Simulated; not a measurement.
Consider SiC wire along [110], 8 atoms a period, H-terminated.

The cell holds 16 atoms: 8 H, 4 Si and 4 C. Its edges and angles: a = 13.770 Å, b = 12.298 Å, c = 3.123 Å, α = 90.0°, β = 90.0°, γ = 90.0°. Vacuum lies along a and b. The structure's axis is c.

```xyz
16
Lattice="13.7700 0.0000 0.0000 0.0000 12.2980 0.0000 0.0000 0.0000 3.1230" Properties=species:S:1:pos:R:3
H     3.3872    7.3589    0.0000
Si    4.2732    6.1488    0.0000
C     7.5230    7.6616    0.0000
H     8.1413    8.5779    0.0000
Si    8.6666    6.1488    0.0000
C     5.3434    6.1488    1.5615
H     5.5956    3.3829    1.5615
H     5.5956    8.9147    1.5615
Si    6.4577    4.6126    1.5615
Si    6.4577    7.6850    1.5615
C     9.7211    6.1488    1.5615
H    10.3786    5.2637    1.5615
H    10.3786    7.0340    1.5615
H     3.3872    4.9388    0.0000
C     7.5230    4.6361    0.0000
H     8.1413    3.7197    0.0000
```

Level of theory: DFT PBE, plane waves, PAW; bands of a perfect wire. Run with cutoff 420 eV, 1×1×26 k-mesh, Fermi-Dirac occupations, smearing width 0.05 eV, PAW set soft 2.

Question: Give the electronic bands at this level of theory.

The 40 valence electrons fill 20 bands exactly, which allows a gap. On this path the gap is direct, 3.62 eV, with the valence top at Γ and the conduction bottom at Γ.

Electronic bands along the path, in eV, zero at the Fermi level:

```
  point  band 17  band 18  band 19  band 20  band 21  band 22  band 23  band 24
      Γ    -2.71    -2.69    -2.47    -1.81     1.81     2.61     2.96     3.24
halfway    -3.33    -3.18    -2.95    -2.88     2.98     3.33     3.37     3.71
      Z    -3.80    -3.79    -3.74    -3.30     2.33     2.40     3.62     3.94
```

Measured cost: 38 s on 4 threads of Arm Neoverse V1, shared host (SCF, bands and DOS, PBE, SiH2C, 16 atoms, k-mesh 1×1×26, cutoff 420 eV).

[Logs are printed without paths, hosts, clocks, repeated set-up lines and the standing remarks that a program may print on its own settings, such as how far it seeks lower states.]

[Hosts, paths, dates, database ids (printed as entryN), source tags and the programs' standing remarks are cut or masked in the printed files.]
